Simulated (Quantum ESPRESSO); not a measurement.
## Carriers in Na3SBr (invented, antiperovskite type)

Wanted: the gap, valleys, effective masses and constant-relaxation-time transport of Na3SBr (invented, antiperovskite type).

Method: DFT LDA, scalar-relativistic, plane waves, GBRV ultrasoft pseudopotentials, in Quantum ESPRESSO 7.5.

### 1. The starting structure

Symmetry: Pm-3m, No. 221, cubic system. Conventional cell: a = 5.720 Å, b = 5.720 Å, c = 5.720 Å, α = 90.00°, β = 90.00°, γ = 90.00°. Br has 12 Na at 4.04 Å nearest. Nearest to S lie 6 Na at 2.86 Å. Na has 2 S at 2.86 Å nearest. Farther neighbours and most contacts between anions are not listed.

### 2. A first look on a coarse mesh

A cheap first run: it tells metal from semiconductor and sets the mesh and the occupations of what follows.

probe.in reads:

```
&CONTROL
  calculation = 'scf'
  prefix      = 'x'
  outdir      = './tmp'
  pseudo_dir  = './pseudo'
  tprnfor     = .true.
  tstress     = .true.
  verbosity   = 'high'
/
&SYSTEM
  ibrav       = 0
  nat         = 5
  ntyp        = 3
  ecutwfc     = 45.0
  ecutrho     = 270.0
  occupations = 'smearing'
  smearing    = 'gaussian'
  degauss     = 0.01
/
&ELECTRONS
  conv_thr         = 1.0d-07
  mixing_beta      = 0.7
  electron_maxstep = 100
/
ATOMIC_SPECIES
 Br     79.9040  Br.upf
 S      32.0600  S.upf
 Na     22.9898  Na.upf
CELL_PARAMETERS angstrom
     5.720000000    0.000000000    0.000000000
     0.000000000    5.720000000    0.000000000
     0.000000000    0.000000000    5.720000000
ATOMIC_POSITIONS crystal
 Br     0.000000000   0.000000000   0.000000000
 S      0.500000000   0.500000000   0.500000000
 Na     0.500000000   0.500000000   0.000000000
 Na     0.500000000   0.000000000   0.500000000
 Na     0.000000000   0.500000000   0.500000000
K_POINTS automatic
 4 4 4 0 0 0
```

On the command line:

```sh
$ OMP_NUM_THREADS=1 mpirun -n 4 pw.x -nk 4 -in probe.in > probe.out
```

What it wrote:

```text
Program PWSCF v.7.5

     This program is part of the open-source Quantum ESPRESSO suite
     for quantum simulation of materials; please cite
         "P. Giannozzi et al., J. Phys.:Condens. Matter 21 395502 (2009);
         "P. Giannozzi et al., J. Phys.:Condens. Matter 29 465901 (2017);
         "P. Giannozzi et al., J. Chem. Phys. 152 154105 (2020);
     in publications or presentations arising from this work. More details at

     Message from routine setup:
     using ibrav=0 with symmetry is DISCOURAGED, use correct ibrav instead

     G-vector sticks info
     --------------------
     sticks:   dense  smooth     PW     G-vecs:    dense   smooth      PW
     Sum        2509    1669    489                94533    51483    8025

     Using Slab Decomposition

     bravais-lattice index     =            0
     lattice parameter (alat)  =      10.8092  a.u.
     unit-cell volume          =    1262.9457 (a.u.)^3
     number of atoms/cell      =            5
     number of atomic types    =            3
     number of electrons       =        40.00
     number of Kohn-Sham states=           24
     kinetic-energy cutoff     =      45.0000  Ry
     charge density cutoff     =     270.0000  Ry
     scf convergence threshold =      1.0E-07
     mixing beta               =       0.7000
     number of iterations used =            8  plain     mixing
     Exchange-correlation=  SLA  PZ   NOGX NOGC
                           (   1   1   0   0   0   0   0)

     celldm(1)=  10.809233  celldm(2)=   0.000000  celldm(3)=   0.000000
     celldm(4)=   0.000000  celldm(5)=   0.000000  celldm(6)=   0.000000

     crystal axes: (cart. coord. in units of alat)
               a(1) = (   1.000000   0.000000   0.000000 )
               a(2) = (   0.000000   1.000000   0.000000 )
               a(3) = (   0.000000   0.000000   1.000000 )

     reciprocal axes: (cart. coord. in units 2 pi/alat)
               b(1) = (  1.000000  0.000000  0.000000 )
               b(2) = (  0.000000  1.000000  0.000000 )
               b(3) = (  0.000000  0.000000  1.000000 )

     PseudoPot. # 1 for Br read from file:
     ./pseudo/Br.upf
     Pseudo is Ultrasoft + core correction, Zval =  7.0
     Using radial grid of  879 points,  6 beta functions with:
                l(1) =   0
                l(2) =   0
                l(3) =   1
                l(4) =   1
                l(5) =   2
                l(6) =   2
     Q(r) pseudized with  8 coefficients,  rinner =    1.100   1.100   1.100
                                                       1.100   1.100

     PseudoPot. # 2 for S  read from file:
     ./pseudo/S.upf
     Pseudo is Ultrasoft + core correction, Zval =  6.0
     Using radial grid of  907 points,  6 beta functions with:
                l(1) =   0
                l(2) =   0
                l(3) =   1
                l(4) =   1
                l(5) =   2
                l(6) =   2
     Q(r) pseudized with  8 coefficients,  rinner =    1.300   1.300   1.300
                                                       1.300   1.300

     PseudoPot. # 3 for Na read from file:
     ./pseudo/Na.upf
     Pseudo is Ultrasoft, Zval =  9.0
     Using radial grid of  819 points,  5 beta functions with:
                l(1) =   0
                l(2) =   0
                l(3) =   1
                l(4) =   1
                l(5) =   2
     Q(r) pseudized with  8 coefficients,  rinner =    1.250   1.250   1.250
                                                       1.250   1.250

     atomic species   valence    mass     pseudopotential
     Br                7.00    79.90400     Br( 1.00)
     S                 6.00    32.06000     S ( 1.00)
     Na                9.00    22.98980     Na( 1.00)

     48 Sym. Ops., with inversion, found

                                    s                        frac. trans.

      isym =  1     identity

 cryst.   s( 1) = (     1          0          0      )
                  (     0          1          0      )
                  (     0          0          1      )

 cart.    s( 1) = (  1.0000000  0.0000000  0.0000000 )
                  (  0.0000000  1.0000000  0.0000000 )
                  (  0.0000000  0.0000000  1.0000000 )

      isym =  2     180 deg rotation - cart. axis [0,0,1]

 cryst.   s( 2) = (    -1          0          0      )
                  (     0         -1          0      )
                  (     0          0          1      )

 cart.    s( 2) = ( -1.0000000  0.0000000  0.0000000 )
                  (  0.0000000 -1.0000000  0.0000000 )
                  (  0.0000000  0.0000000  1.0000000 )

      isym =  3     180 deg rotation - cart. axis [0,1,0]

 cryst.   s( 3) = (    -1          0          0      )
                  (     0          1          0      )
                  (     0          0         -1      )

 cart.    s( 3) = ( -1.0000000  0.0000000  0.0000000 )
                  (  0.0000000  1.0000000  0.0000000 )
                  (  0.0000000  0.0000000 -1.0000000 )

      isym =  4     180 deg rotation - cart. axis [1,0,0]

 cryst.   s( 4) = (     1          0          0      )
                  (     0         -1          0      )
                  (     0          0         -1      )

 cart.    s( 4) = (  1.0000000  0.0000000  0.0000000 )
                  (  0.0000000 -1.0000000  0.0000000 )
                  (  0.0000000  0.0000000 -1.0000000 )

      isym =  5     180 deg rotation - cart. axis [1,1,0]

 cryst.   s( 5) = (     0          1          0      )
[...]
cart.    s( 5) = (  0.0000000  1.0000000  0.0000000 )
[...]
isym =  6     180 deg rotation - cart. axis [1,-1,0]

 cryst.   s( 6) = (     0         -1          0      )
[...]
cart.    s( 6) = (  0.0000000 -1.0000000  0.0000000 )
[...]
isym =  7      90 deg rotation - cart. axis [0,0,-1]

 cryst.   s( 7) = (     0         -1          0      )
[...]
cart.    s( 7) = (  0.0000000  1.0000000  0.0000000 )
[...]
isym =  8      90 deg rotation - cart. axis [0,0,1]

 cryst.   s( 8) = (     0          1          0      )
[...]
cart.    s( 8) = (  0.0000000 -1.0000000  0.0000000 )
[...]
isym =  9     180 deg rotation - cart. axis [1,0,1]

 cryst.   s( 9) = (     0          0          1      )
[...]
cart.    s( 9) = (  0.0000000  0.0000000  1.0000000 )
[...]
isym = 10     180 deg rotation - cart. axis [-1,0,1]

 cryst.   s(10) = (     0          0         -1      )
[...]
-50.9513 -50.9509 -50.9508 -23.4715 -23.4714 -23.4714 -23.4701 -23.4701
   -23.4700 -23.3870 -23.3865 -23.3865 -13.2747 -10.1882  -1.6271  -1.4698
    -1.4698  -1.0033  -0.7130  -0.7130   1.9552   4.1254   4.2969   6.3277

     occupation numbers
     1.0000   1.0000   1.0000   1.0000   1.0000   1.0000   1.0000   1.0000
     1.0000   1.0000   1.0000   1.0000   1.0000   1.0000   1.0000   1.0000
     1.0000   1.0000   1.0000   1.0000   0.0000   0.0000   0.0000   0.0000

          k = 0.0000 0.0000-0.5000 (  6432 PWs)   bands (ev):

   -50.9512 -50.9510 -50.9508 -23.4714 -23.4708 -23.4708 -23.4706 -23.4706
   -23.4700 -23.3875 -23.3866 -23.3866 -13.2724 -10.1752  -1.7160  -1.4078
    -1.4078  -1.2646  -0.7730  -0.7730   3.1532   3.3132   5.1305   5.1903

     occupation numbers
     1.0000   1.0000   1.0000   1.0000   1.0000   1.0000   1.0000   1.0000
[...]
k = 0.0000 0.2500 0.2500 (  6458 PWs)   bands (ev):

[...]
occupation numbers
[...]
k = 0.0000 0.2500-0.5000 (  6404 PWs)   bands (ev):

[...]
occupation numbers
[...]
k = 0.0000-0.5000-0.5000 (  6416 PWs)   bands (ev):

[...]
occupation numbers
[...]
k = 0.2500 0.2500 0.2500 (  6430 PWs)   bands (ev):

[...]
occupation numbers
[...]
k = 0.2500 0.2500-0.5000 (  6424 PWs)   bands (ev):

[...]
occupation numbers
[...]
k = 0.2500-0.5000-0.5000 (  6456 PWs)   bands (ev):

[...]
occupation numbers
[...]
1.0000   1.0000   1.0000   1.0000   1.0000   1.0000   1.0000   1.0000
     1.0000   1.0000   1.0000   1.0000   0.0000   0.0000   0.0000   0.0000

          k =-0.5000-0.5000-0.5000 (  6488 PWs)   bands (ev):

   -50.9510 -50.9510 -50.9510 -23.4747 -23.4747 -23.4747 -23.4667 -23.4667
   -23.4667 -23.3999 -23.3813 -23.3813 -13.2655 -10.1203  -1.6135  -1.6135
    -1.6135  -1.1391  -1.1391  -1.1391   4.6134   4.9957   4.9958   4.9958

     occupation numbers
     1.0000   1.0000   1.0000   1.0000   1.0000   1.0000   1.0000   1.0000
     1.0000   1.0000   1.0000   1.0000   1.0000   1.0000   1.0000   1.0000
     1.0000   1.0000   1.0000   1.0000   0.0000   0.0000   0.0000   0.0000

     the Fermi energy is     0.6962 ev

!    total energy              =    -356.39868142 Ry
     estimated scf accuracy    <          8.0E-09 Ry
     smearing contrib. (-TS)   =      -0.00000000 Ry
     internal energy E=F+TS    =    -356.39868142 Ry

     The total energy is F=E-TS. E is the sum of the following terms:
     one-electron contribution =    -288.26837265 Ry
     hartree contribution      =     149.60422280 Ry
     xc contribution           =     -75.96898693 Ry
     ewald contribution        =    -141.76554465 Ry

     convergence has been achieved in   8 iterations

     Forces acting on atoms (cartesian axes, Ry/au):

     atom    1 type  1   force =     0.00000000    0.00000000    0.00000000
     atom    2 type  2   force =     0.00000000    0.00000000    0.00000000
     atom    3 type  3   force =     0.00000000    0.00000000    0.00000000
     atom    4 type  3   force =     0.00000000    0.00000000    0.00000000
     atom    5 type  3   force =     0.00000000    0.00000000    0.00000000
     The non-local contrib.  to forces
     atom    1 type  1   force =     0.00000000    0.00000000    0.00000000
     atom    2 type  2   force =     0.00000000    0.00000000    0.00000000
     atom    3 type  3   force =     0.00000000    0.00000000    0.00000000
     atom    4 type  3   force =     0.00000000    0.00000000    0.00000000
     atom    5 type  3   force =     0.00000000    0.00000000    0.00000000
     The ionic contribution  to forces
     atom    1 type  1   force =    -0.00000000   -0.00000000   -0.00000000
     atom    2 type  2   force =     0.00000000    0.00000000    0.00000000
     atom    3 type  3   force =     0.00000000    0.00000000   -0.00000000
     atom    4 type  3   force =     0.00000000   -0.00000000    0.00000000
     atom    5 type  3   force =    -0.00000000    0.00000000    0.00000000
     The local contribution  to forces
     atom    1 type  1   force =     0.00000000    0.00000000    0.00000000
[...]
The core correction contribution to forces
[...]
The Hubbard contrib.    to forces
[...]
atom    3 type  3   force =     0.00000000    0.00000000    0.00000000
     atom    4 type  3   force =     0.00000000    0.00000000    0.00000000
     atom    5 type  3   force =     0.00000000    0.00000000    0.00000000
     The SCF correction term to forces
     atom    1 type  1   force =    -0.00000000    0.00000000   -0.00000000
     atom    2 type  2   force =     0.00000000   -0.00000000    0.00000000
     atom    3 type  3   force =     0.00000000   -0.00000000    0.00000000
     atom    4 type  3   force =     0.00000000    0.00000000   -0.00000000
     atom    5 type  3   force =    -0.00000000    0.00000000   -0.00000000

     Total force =     0.000000     Total SCF correction =     0.000000

     Computing stress (Cartesian axis) and pressure

          total   stress  (Ry/bohr**3)                   (kbar)     P=      -38.45
  -0.00026135   0.00000000   0.00000000          -38.45        0.00        0.00
   0.00000000  -0.00026135   0.00000000            0.00      -38.45        0.00
   0.00000000   0.00000000  -0.00026135            0.00        0.00      -38.45

     kinetic stress (kbar)   5218.13      0.00      0.00
                                0.00   5218.13      0.00
                                0.00      0.00   5218.13

     local   stress (kbar)  10563.46      0.00     -0.00
                                0.00  10563.46     -0.00
                               -0.00     -0.00  10563.46

     nonloc. stress (kbar) -14077.85      0.00      0.00
                                0.00 -14077.85      0.00
                                0.00      0.00 -14077.85

     hartree stress (kbar)   5808.52     -0.00      0.00
                               -0.00   5808.52      0.00
                                0.00      0.00   5808.52

     exc-cor stress (kbar)    815.84      0.00      0.00
                                0.00    815.84      0.00
                                0.00      0.00    815.84

     corecor stress (kbar)  -2862.38      0.00     -0.00
                                0.00  -2862.38     -0.00
                               -0.00     -0.00  -2862.38

     ewald   stress (kbar)  -5504.18      0.00      0.00
                                0.00  -5504.18      0.00
                                0.00      0.00  -5504.18

     hubbard stress (kbar)      0.00      0.00      0.00
                                0.00      0.00      0.00
                                0.00      0.00      0.00

     DFT-D   stress (kbar)      0.00      0.00      0.00
[...]
XDM     stress (kbar)      0.00      0.00      0.00
[...]
dft-nl  stress (kbar)      0.00      0.00      0.00
                                0.00      0.00      0.00
                                0.00      0.00      0.00

     TS-vdW  stress (kbar)      0.00      0.00      0.00
                                0.00      0.00      0.00
                                0.00      0.00      0.00

     MDB     stress (kbar)      0.00      0.00      0.00
                                0.00      0.00      0.00
                                0.00      0.00      0.00

     3D-RISM stress (kbar)      0.00      0.00      0.00
                                0.00      0.00      0.00
                                0.00      0.00      0.00

     Writing all to output data dir ./tmp/x.save/ :
     XML data file, charge density, pseudopotentials, collected wavefunctions

   JOB DONE.
```

The job ended after 13 s (4 MPI ranks of Intel Xeon Platinum 8488C (Sapphire Rapids), shared host; peak memory 0.18 GiB).

Numbers from this step:

```yaml
free_energy: -4849.0511 eV
energy_per_atom: -969.8102 eV
volume_per_atom: 37.43 Å³
pressure: -3.845 GPa
gap_on_the_ground_state_mesh: 1.938 eV
```

The cell starts stretched (-3.8 GPa), and the mesh shows a gap of 1.94 eV.

[end of part 1 of 6]

[Launcher and loader lines and one remark on files are left out of these logs.]

[Logs are printed without paths, hosts, clocks, repeated set-up lines and the standing remarks that a program may print on its own settings, such as how far it seeks lower states.]

[Hosts, paths, dates, database ids (printed as entryN), source tags and the programs' standing remarks are cut or masked in the printed files.]
